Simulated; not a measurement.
# Simulated STM of Ir(111)-(√3×√3)R30°-As, fcc site, part 2 of 2

What would an STM show on Ir(111)-(√3×√3)R30°-As, fcc site at several biases?

Plane-wave DFT, r2SCAN, built-in PAW (the session's first sound run).

So far, work function, upper face (eV): step 2 (relaxing the slab) 4.90.

### 3. Band densities for the images (continued)

Band density in the ca plane at fractional y = 1.000, with atoms of Ir and As within 0.2 Å of it.

Values in Å⁻³, 7 rows by 16 columns, each cell a mean:
```
0.29 0.15 0.01 0.01 0.03 0.03 0.08 0.26 0.06 0.01 0.00 0.00 0.00 0.00 0.00 0.00
0.05 0.03 0.01 0.01 0.17 0.15 0.03 0.05 0.02 0.00 0.00 0.00 0.00 0.00 0.00 0.00
0.02 0.01 0.02 0.01 0.16 0.18 0.01 0.01 0.01 0.01 0.00 0.00 0.00 0.00 0.00 0.00
0.03 0.02 0.15 0.06 0.06 0.09 0.01 0.02 0.02 0.03 0.01 0.00 0.00 0.00 0.00 0.00
0.02 0.03 0.21 0.14 0.01 0.01 0.01 0.01 0.01 0.02 0.02 0.00 0.00 0.00 0.00 0.00
0.12 0.04 0.12 0.11 0.01 0.01 0.06 0.08 0.03 0.03 0.01 0.00 0.00 0.00 0.00 0.00
0.35 0.16 0.01 0.01 0.01 0.01 0.20 0.21 0.05 0.02 0.00 0.00 0.00 0.00 0.00 0.00
```
Columns run along c (16.0 Å, from fractional 0.31 to 0.93 of the cell), rows up along a (4.7 Å). Atoms in or near the plane, at fractional coordinates: Ir at (0.33, 0.00), Ir at (0.42, 0.33), Ir at (0.50, 0.66), Ir at (0.59, 0.00), As at (0.66, 0.33).

By hand: a state at energy E under a flat barrier decays with κ = 0.512 √(barrier in eV) Å⁻¹. For the window at +0.1 V the mean barrier is 4.92 − (+0.05) = 4.87 eV, so κ = 1.13 Å⁻¹ for states at the zone centre; the fit gives 1.22 Å⁻¹. It is larger, as for states with momentum along the surface, which decay faster.

Over the biases and setpoints the corrugation runs from 0.58 to 0.74 Å.

### 4. The same run with other settings

A run with a changed input: it repeats the earlier run that gave the images with kpoints.mp_grid.grid from [18, 18, 1] to [4, 4, 1]; its output block differs too.

The input, input.yaml:

```yaml
crystal:
  lattice:
    - [4.7030203061, 0.0, 0.0]
    - [2.3515101531, 4.0729350596, 0.0]
    - [0.0, 0.0, 25.7894857258]
  atoms:
    - { symbol: Ir, position: [1.7e-09, 0.0, 0.3295916828] }
    - { symbol: Ir, position: [0.3333333333, 0.3333333317, 0.3295916828] }
    - { symbol: Ir, position: [0.666666665, 0.6666666683, 0.3295916828] }
    - { symbol: Ir, position: [0.0, 0.6666666667, 0.4155579195] }
    - { symbol: Ir, position: [0.3333333333, 0.0, 0.4155579195] }
    - { symbol: Ir, position: [0.6666666667, 0.3333333333, 0.4155579195] }
    - { symbol: Ir, position: [0.0039794642, 0.3293538692, 0.5005741052] }
    - { symbol: Ir, position: [0.3333333333, 0.6706461308, 0.5005741052] }
    - { symbol: Ir, position: [0.6626872025, 0.0, 0.5005741052] }
    - { symbol: Ir, position: [0.000424776, 0.0, 0.5870296397] }
    - { symbol: Ir, position: [0.3333333333, 0.3329085574, 0.5870296397] }
    - { symbol: Ir, position: [0.6662418907, 0.6670914426, 0.5870296397] }
    - { symbol: As, position: [0.3333333333, 1.0, 0.6588332287] }
kpoints:
  mp_grid: { grid: [4, 4, 1] }
hamiltonian:
  xc: r2scan
scf:
  occupations: { method: fermi_dirac, width: 0.05 }
  convergence: { dr2_threshold: 1.0e-09 }
  n_extra_bands: 26
efield:
  axis: 3
  dipole_correction: true
  ramp_position: 0.97
  ramp_width: 0.06
output:
  band_densities: [{ e_range: [-0.5, 0] }, { e_range: [0, 0.5] }]
  write_potential: true
  write_density: true
  volumetric_format: npy
```

Run with:

```sh
> dft run input.yaml --threads 8 --pin off --max-ram 12288MiB --backend cpu --events-out ev --progress --plain --runs-dir out
```

Run time: 13 s. Hardware: 8 threads of Arm Neoverse V2, shared host; peak memory 2.3 GiB.

```csv
quantity,this run,earlier run,difference
"work function, upper face (eV)",4.883,4.923,-0.039
"work function, lower face (eV)",5.413,5.520,-0.11
dipole along the normal (e·Å),0.05614,0.06329,-0.0071
decay constant at -0.5 V (Å⁻¹),1.268,1.257,0.012
"corrugation at -0.5 V, setpoint from 3.5 Å (Å)",0.3854,0.5772,-0.19
decay constant at +0.5 V (Å⁻¹),1.201,1.232,-0.030
"corrugation at +0.5 V, setpoint from 3.5 Å (Å)",0.7971,0.7416,0.055
```

What moves beyond 0.01 in its unit (for the dipole 0.5 % and 5e-5 e·Å, for corrugations under 0.1 Å a tenth of their size): dipole along the normal (-0.00714 e·Å), corrugation at -0.5 V, setpoint from 3.5 Å (-0.192 Å), work function, lower face (-0.107 eV), corrugation at +0.5 V, setpoint from 3.5 Å (+0.0555 Å) and work function, upper face (-0.0395 eV), among others.

The change shows in the results, which are not taken further.

### 5. Varying the input

An input spoilt on purpose, to show how the run answers: it repeats the earlier run that gave the images with efield.amplitude to 1.5, and scf.max_iter set to 75; its output block differs too.

input.yaml: that of step 4 with these lines changed.

```diff
@@ -20,3 +20,3 @@
 kpoints:
-  mp_grid: { grid: [4, 4, 1] }
+  mp_grid: { grid: [18, 18, 1] }
 hamiltonian:
@@ -27,2 +27,3 @@
   n_extra_bands: 26
+  max_iter: 75
 efield:
@@ -32,2 +33,3 @@
   ramp_width: 0.06
+  amplitude: 1.5
 output:
```

Run time: 2.8 min. Hardware: 8 threads; peak memory 6 GiB; 22 min of CPU time.

```csv
quantity,this run,earlier run,difference
dipole along the normal (e·Å),1.822,0.06329,1.8
decay constant at -0.5 V (Å⁻¹),1.745,1.257,0.49
"corrugation at -0.5 V, setpoint from 3.5 Å (Å)",0.5741,0.5772,-0.0032
decay constant at +0.5 V (Å⁻¹),1.729,1.232,0.50
"corrugation at +0.5 V, setpoint from 3.5 Å (Å)",0.6834,0.7416,-0.058
```

The applied field differs between the two, so the dipoles differ in any case.

Besides the dipole, what moves beyond 0.01 in its unit (for the dipole 0.5 % and 5e-5 e·Å, for corrugations under 0.1 Å a tenth of their size): decay constant at +0.5 V (+0.497 Å⁻¹), decay constant at -0.5 V (+0.489 Å⁻¹) and corrugation at +0.5 V, setpoint from 3.5 Å (-0.0582 Å).

In so strong a field the program warns of density in the ramp of the sawtooth; these numbers are not the system's.

### 6. Outcome

| Item | Value |
| --- | --- |
| work function | 4.92 eV |
| filled states, sample bias -0.1 V, setpoint the mean density at 3.5 Å | corrugation 0.60 Å, highest over As |
| filled states, sample bias -0.5 V, setpoint the mean density at 3.5 Å | corrugation 0.58 Å, highest over As |
| filled states, sample bias -1 V, setpoint the mean density at 3.5 Å | corrugation 0.60 Å, highest over As |
| empty states, sample bias +0.1 V, setpoint the mean density at 3.5 Å | corrugation 0.60 Å, highest over As |
| empty states, sample bias +0.5 V, setpoint the mean density at 3.5 Å | corrugation 0.74 Å, highest over As |
| empty states, sample bias +1 V, setpoint the mean density at 3.5 Å | corrugation 0.60 Å, highest over As |

In words: The bright spots lie over As in the filled states and over As in the empty states, with corrugations from 0.58 to 0.74 Å. Between 3 and 5 Å the density falls as exp(−2κz) with κ from 1.21 to 1.29 Å⁻¹, so the current drops by a factor of 11 to 13 per ångström. Windows of 0.1 eV or less hold few states of the mesh, so their images are sensitive to sampling. The Tersoff-Hamann model takes an s-wave tip and leaves out forces between tip and sample. The in-plane cell was held at the value typed in, not relaxed. Spin-orbit coupling is left out, which matters for the bands of elements this heavy.

[Logs are printed without paths, hosts, clocks, repeated set-up lines and the standing remarks that a program may print on its own settings, such as how far it seeks lower states.]

[Hosts, paths, dates, database ids (printed as entryN), source tags and the programs' standing remarks are cut or masked in the printed files.]
